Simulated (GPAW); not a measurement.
# Mo2COS MXene monolayer in an electric field

Aim: the dipole that a field along the normal induces in Mo2COS MXene monolayer.

Method: GPAW, PAW setups; layer in a repeated cell with vacuum, relaxation of atoms and in-plane cell, in the first sound run; inputs show where later runs differ, in GPAW 26.7.0.

Most raw output is cut from this account.

## Step 1: The starting structure

The cell holds 5 atoms: 1 S, 2 Mo, 1 C and 1 O. Its edges and angles: a = 3.025 Å, b = 3.025 Å, c = 19.151 Å, α = 90.0°, β = 90.0°, γ = 120.0°. Vacuum lies along c.

Structure file:

```cif
data_structure
_symmetry_space_group_name_H-M 'P 1'
_symmetry_Int_Tables_number 1
_cell_length_a 3.0247
_cell_length_b 3.0247
_cell_length_c 19.1514
_cell_angle_alpha 90.000
_cell_angle_beta 90.000
_cell_angle_gamma 120.000
_cell_volume 151.74
loop_
_atom_site_label
_atom_site_type_symbol
_atom_site_fract_x
_atom_site_fract_y
_atom_site_fract_z
_atom_site_occupancy
S1 S 0.33333 0.66667 0.36551 1
Mo2 Mo 0.66667 0.33333 0.45419 1
C3 C 0.00000 0.00000 0.51651 1
Mo4 Mo 0.33333 0.66667 0.57883 1
O5 O 0.66667 0.33333 0.63449 1
```

## Step 2: Relaxation

Forces are removed first; all later runs use this geometry.

The input, run.py:

```python
import json
import numpy as np
from ase import Atoms
from ase.filters import FrechetCellFilter
from ase.optimize import BFGS
from gpaw import GPAW, PW

slab = Atoms(
    ['S', 'Mo', 'C', 'Mo', 'O'],
    positions=[
        [-0.00000, 1.74633, 7.00000],
        [1.51237, 0.87317, 8.69836],
        [0.00000, 0.00000, 9.89184],
        [-0.00000, 1.74633, 11.08532],
        [1.51237, 0.87317, 12.15136]],
    cell=[[3.02474, 0.0, 0.0], [-1.51237, 2.6195, 0.0], [0.0, 0.0, 19.1514]],
    pbc=[True, True, True])

slab.calc = GPAW(mode=PW(600), xc='PBE', kpts={'size': (12, 12, 1), 'gamma': True},
                 occupations={'name': 'fermi-dirac', 'width': 0.05}, nbands='160%',
                 convergence={'density': 1e-05}, maxiter=200,
                 symmetry={'tolerance': 1e-3}, txt='slab.txt')
result = {}
# The in-plane cell is free; stress needs a cell that repeats along all three vectors
path = []
opt = BFGS(FrechetCellFilter(slab, mask=[1, 1, 0, 0, 0, 1]), maxstep=0.2)
opt.attach(lambda: path.append((slab.get_potential_energy(), slab.positions.tolist(), slab.get_forces().tolist())))
result['relaxed'] = bool(opt.run(fmax=0.02, steps=45))
result['path'] = path
result['cell'] = slab.cell.tolist()
print('in-plane lattice', slab.cell.cellpar().round(4)[[0, 1, 5]])
energy = slab.get_potential_energy()
fermi = slab.calc.get_fermi_level()
v = slab.calc.get_electrostatic_potential().mean((0, 1)) - fermi
n = slab.calc.get_pseudo_density().mean((0, 1))
L = slab.cell[2, 2]
z = np.arange(len(v)) * L / len(v)
low, high = slab.positions[:, 2].min(), slab.positions[:, 2].max()
below, above = np.interp([low - 4.8, high + 4.8], z, v)
slopes = [np.interp(x, z, np.gradient(v, z)) for x in (low - 4.8, high + 4.8)]
eps = np.array([[slab.calc.get_eigenvalues(k, s) for k in range(len(slab.calc.get_ibz_k_points()))]
                for s in range(slab.calc.get_number_of_spins())]) - fermi
top, bottom = eps[eps < 0].max(), eps[eps > 0].min()
dipole = slab.get_dipole_moment()[2]
print(f'energy {energy:.4f} eV, Fermi level {fermi:.4f} eV, dipole {dipole:.5f} e A')
print(f'potential 4.8 A off the faces, from the Fermi level: lower {below:.4f} eV, upper {above:.4f} eV')
print(f'slope of the potential there: lower {slopes[0]:.5f}, upper {slopes[1]:.5f} eV/A')
print(f'nearest levels on the mesh: {top:.4f} and {bottom:.4f} eV')
print('magnetic moment', round(slab.get_magnetic_moment(), 3))
result.update(energy=energy, fermi=fermi, dipole=dipole, below=below, above=above, slopes=slopes, edges=[top, bottom],
              z=z.tolist(), v=v.tolist(), n=n.tolist(), positions=slab.positions.tolist(),
              forces=slab.get_forces(apply_constraint=False).tolist(), moments=slab.get_magnetic_moments().tolist())
json.dump(result, open('result.json', 'w'))
```

Started as:

```bash
$ OMP_NUM_THREADS=1 OPENBLAS_NUM_THREADS=1 python run.py
```

Run time: 9.6 min. Hardware: 1 thread of AMD EPYC 7R13 (Zen 3), shared host; peak memory 0.42 GiB.

This run has no spin polarisation, although Mo can carry a moment.

This step gave:

* dipole along the normal: -0.06880 e·Å
* levels nearest the Fermi level on the mesh: -0.01293, 0.05180 eV from the Fermi level

The electrostatic potential energy of an electron (without an applied field's), less the Fermi level, planar mean oscillates, so the rows of the table below give means over windows of 0.5 Å about each position, cut where the curve ends. Its maxima inside the range that stand out by 2 % of the span (Å: eV): 7.87: -5.16, 9.49: -11.0, 10.26: -11.3, 11.71: -9.51. Its minima: 7.10: -19.5, 8.81: -23.9, 9.92: -14.1, 10.94: -24.1, 11.97: -10.9.

Electrostatic potential energy of an electron (without an applied field's), less the Fermi level, planar mean against z; means over each step:

```
z (Å)  electrostatic potential energy of an electron (without an applied field's), less the Fermi level, planar mean (eV)
  0.0                                                                                                                5.71
  0.5                                                                                                                5.69
  1.0                                                                                                                5.65
  1.5                                                                                                                5.61
  2.0                                                                                                                5.57
  2.5                                                                                                                5.53
  3.0                                                                                                                5.50
  3.5                                                                                                                5.46
  4.0                                                                                                                5.42
  4.5                                                                                                                5.37
  5.0                                                                                                                5.27
  5.5                                                                                                                4.96
  6.0                                                                                                                3.55
  6.5                                                                                                               -2.67
  7.0                                                                                                               -16.3
  7.5                                                                                                               -10.6
  8.0                                                                                                               -7.00
  8.5                                                                                                               -18.6
  9.0                                                                                                               -20.3
  9.5                                                                                                               -12.1
 10.0                                                                                                               -13.0
 10.5                                                                                                               -15.1
 11.0                                                                                                               -22.7
 11.5                                                                                                               -13.3
 12.0                                                                                                               -9.73
 12.5                                                                                                             -0.0229
 13.0                                                                                                                5.20
 13.5                                                                                                                5.99
 14.0                                                                                                                6.08
 14.5                                                                                                                6.07
 15.0                                                                                                                6.04
 15.5                                                                                                                6.00
 16.0                                                                                                                5.96
 16.5                                                                                                                5.92
 17.0                                                                                                                5.89
 17.5                                                                                                                5.85
 18.0                                                                                                                5.81
 18.5                                                                                                                5.77
 19.0                                                                                                                5.74
```

The pseudo valence density, planar mean oscillates, so the rows of the table below give means over windows of 1 Å about each position, cut where the curve ends. Its maxima inside the range that stand out by 2 % of the span (Å: e/Å³): 7.5: 0.497, 8.7: 1.63, 10.9: 1.65, 12.0: 0.889. Its minima: 7.9: 0.443, 9.7: 0.637, 11.6: 0.734.

Pseudo valence density, planar mean against z; means over each step:

```
z (Å)  pseudo valence density, planar mean (e/Å³)
    3                                      1.0e-5
    4                                      2.3e-4
    5                                     0.00549
    6                                       0.115
    7                                       0.416
    8                                       0.591
    9                                        1.19
   10                                       0.674
   11                                        1.26
   12                                       0.759
   13                                       0.117
   14                                     0.00275
   15                                      8.6e-5
```

The relaxation lowered the energy of the cell by 0.319 eV (energies extrapolated to zero smearing; the optimiser's log prints free energies). The largest force left on a free atom is 0.0097 eV/Å.

## Step 3: The slab's potential

With the geometry fixed, the planar mean of the potential gives the vacuum level on each side.

This step: GPAW, PAW setups; slab in vacuum (GPAW 26.7.0).

The cell differs from the one that the last finished run ended in (c 19.151 → 18.965 Å).

Edit run.py of step 2 so:

```diff
@@ -3,4 +3,2 @@
 from ase import Atoms
-from ase.filters import FrechetCellFilter
-from ase.optimize import BFGS
 from gpaw import GPAW, PW
@@ -10,23 +8,16 @@
     positions=[
-        [-0.00000, 1.74633, 7.00000],
-        [1.51237, 0.87317, 8.69836],
-        [0.00000, 0.00000, 9.89184],
-        [-0.00000, 1.74633, 11.08532],
-        [1.51237, 0.87317, 12.15136]],
-    cell=[[3.02474, 0.0, 0.0], [-1.51237, 2.6195, 0.0], [0.0, 0.0, 19.1514]],
-    pbc=[True, True, True])
+        [-0.00000, 1.81864, 7.00000],
+        [1.57499, 0.90932, 8.66557],
+        [-0.00000, -0.00000, 9.77657],
+        [-0.00000, 1.81864, 10.87416],
+        [1.57499, 0.90932, 11.96451]],
+    cell=[[3.14998, 0.0, 0.0], [-1.57499, 2.72796, 0.0], [0.0, 0.0, 18.9645]],
+    pbc=[True, True, False])
 
-slab.calc = GPAW(mode=PW(600), xc='PBE', kpts={'size': (12, 12, 1), 'gamma': True},
+slab.calc = GPAW(mode=PW(500), xc='PBE', kpts={'size': (12, 12, 1), 'gamma': True},
                  occupations={'name': 'fermi-dirac', 'width': 0.05}, nbands='160%',
                  convergence={'density': 1e-05}, maxiter=200,
+                 poissonsolver={'dipolelayer': 'xy'},
                  symmetry={'tolerance': 1e-3}, txt='slab.txt')
 result = {}
-# The in-plane cell is free; stress needs a cell that repeats along all three vectors
-path = []
-opt = BFGS(FrechetCellFilter(slab, mask=[1, 1, 0, 0, 0, 1]), maxstep=0.2)
-opt.attach(lambda: path.append((slab.get_potential_energy(), slab.positions.tolist(), slab.get_forces().tolist())))
-result['relaxed'] = bool(opt.run(fmax=0.02, steps=45))
-result['path'] = path
-result['cell'] = slab.cell.tolist()
-print('in-plane lattice', slab.cell.cellpar().round(4)[[0, 1, 5]])
 energy = slab.get_potential_energy()
```

Wall time 59 s (1 thread); peak memory 0.25 GiB.

This step gave:

```yaml
dipole_along_the_normal: -0.04510 e·Å
levels_nearest_the_fermi_level_on_the_mesh: -0.01290, 0.05156 eV from the Fermi level
upper_work_function: 6.216 eV
lower_work_function: 5.262 eV
```

The electrostatic potential energy of an electron (without an applied field's), less the Fermi level, planar mean oscillates, so the rows of the table below give means over windows of 1 Å about each position, cut where the curve ends. Its maxima inside the range that stand out by 2 % of the span (Å: eV): 7.7: -5.15, 9.4: -11.0, 10.2: -11.3, 11.6: -9.49. Its minima: 7.0: -19.3, 8.7: -23.9, 9.8: -14.1, 10.8: -24.1, 11.9: -11.0.

Electrostatic potential energy of an electron (without an applied field's), less the Fermi level, planar mean against z; means over each step:

z (Å), electrostatic potential energy of an electron (without an applied field's), less the Fermi level, planar mean (eV) and a bar from the least value:
```
        0        5.4 #############################
        1        5.3 #############################
        2        5.3 #############################
        3        5.3 #############################
        4        5.3 #############################
        5        5.1 #############################
        6        2.1 #########################
        7      -13.5 #######
        8      -10.5 ##########
        9      -17.7 ##
       10      -13.1 #######
       11      -19.3 
       12       -6.7 ###############
       13        5.2 #############################
       14        6.2 ##############################
       15        6.2 ##############################
       16        6.2 ##############################
       17        6.2 ##############################
       18        6.2 ##############################
```

The pseudo valence density, planar mean oscillates, so the rows of the table below give means over windows of 1 Å about each position, cut where the curve ends. Its maxima inside the range that stand out by 2 % of the span (Å: e/Å³): 7.4: 0.500, 8.7: 1.65, 10.8: 1.65, 12.0: 0.880. Its minima: 7.7: 0.444, 9.7: 0.636, 11.4: 0.760.

Table of pseudo valence density, planar mean by z; means over each step:

```
z (Å)  pseudo valence density, planar mean (e/Å³)
    3                                      1.6e-5
    4                                      3.4e-4
    5                                     0.00813
    6                                       0.151
    7                                       0.430
    8                                       0.676
    9                                        1.12
   10                                       0.706
   11                                        1.24
   12                                       0.708
   13                                      0.0823
   14                                     0.00193
   15                                      5.8e-5
```

The potential is flat to 5.5e-4 eV/Å where it is read, so the vacuum is wide enough.

## Step 4: In a field

A uniform field along the normal polarises the slab; the atoms stay fixed, so this is the electronic response alone.

Edit run.py of step 3 so:

```diff
@@ -4,2 +4,3 @@
 from gpaw import GPAW, PW
+from gpaw.external import ConstantElectricField
 
@@ -20,2 +21,3 @@
                  poissonsolver={'dipolelayer': 'xy'},
+                 external=ConstantElectricField(-0.2, [0, 0, 1]),
                  symmetry={'tolerance': 1e-3}, txt='slab.txt')
```

It took 2.5 min on 1 thread; peak memory 0.52 GiB.

Numbers from this step:

* dipole along the normal: -0.1069 e·Å
* levels nearest the Fermi level on the mesh: -0.01212, 0.05183 eV from the Fermi level
* potential below the slab, the applied field's own ramp left out: 4.567 eV from the Fermi level
* potential above the slab, the applied field's own ramp left out: 6.817 eV from the Fermi level

The electrostatic potential energy of an electron (without an applied field's), less the Fermi level, planar mean oscillates, so the rows of the table below give means over windows of 1 Å about each position, cut where the curve ends. Its maxima inside the range that stand out by 2 % of the span (Å: eV): 7.7: -5.49, 9.4: -11.0, 10.2: -11.2, 11.6: -9.08, 18.5: 6.82. Its minima: 7.0: -19.8, 8.7: -24.1, 9.8: -14.1, 10.8: -23.8, 11.9: -10.6.

The electrostatic potential energy of an electron (without an applied field's), less the Fermi level, planar mean by z; means over each step:

```
z (Å)  electrostatic potential energy of an electron (without an applied field's), less the Fermi level, planar mean (eV)
    0                                                                                                                4.99
    1                                                                                                                4.57
    2                                                                                                                4.57
    3                                                                                                                4.57
    4                                                                                                                4.56
    5                                                                                                                4.44
    6                                                                                                                1.42
    7                                                                                                               -14.0
    8                                                                                                               -10.8
    9                                                                                                               -17.8
   10                                                                                                               -13.0
   11                                                                                                               -19.0
   12                                                                                                               -6.27
   13                                                                                                                5.82
   14                                                                                                                6.78
   15                                                                                                                6.81
   16                                                                                                                6.82
   17                                                                                                                6.82
   18                                                                                                                6.82
```

Force by atom:

```
atom  x (eV/Å)  y (eV/Å)  z (eV/Å)    size
  S1    0.0000    0.0000    0.0135  0.0135
 Mo2    0.0000    0.0000   -0.0165  0.0165
  C3    0.0000    0.0000    0.0058  0.0058
 Mo4   -0.0001    0.0000   -0.0496  0.0496
  O5    0.0000    0.0000    0.0813  0.0813
```

The dipole is now -0.107 e Å, against -0.045 in the run without a field.

[end of part 1 of 2]

[Logs are printed without paths, hosts, clocks, repeated set-up lines and the standing remarks that a program may print on its own settings, such as how far it seeks lower states.]

[Hosts, paths, dates, database ids (printed as entryN), source tags and the programs' standing remarks are cut or masked in the printed files.]
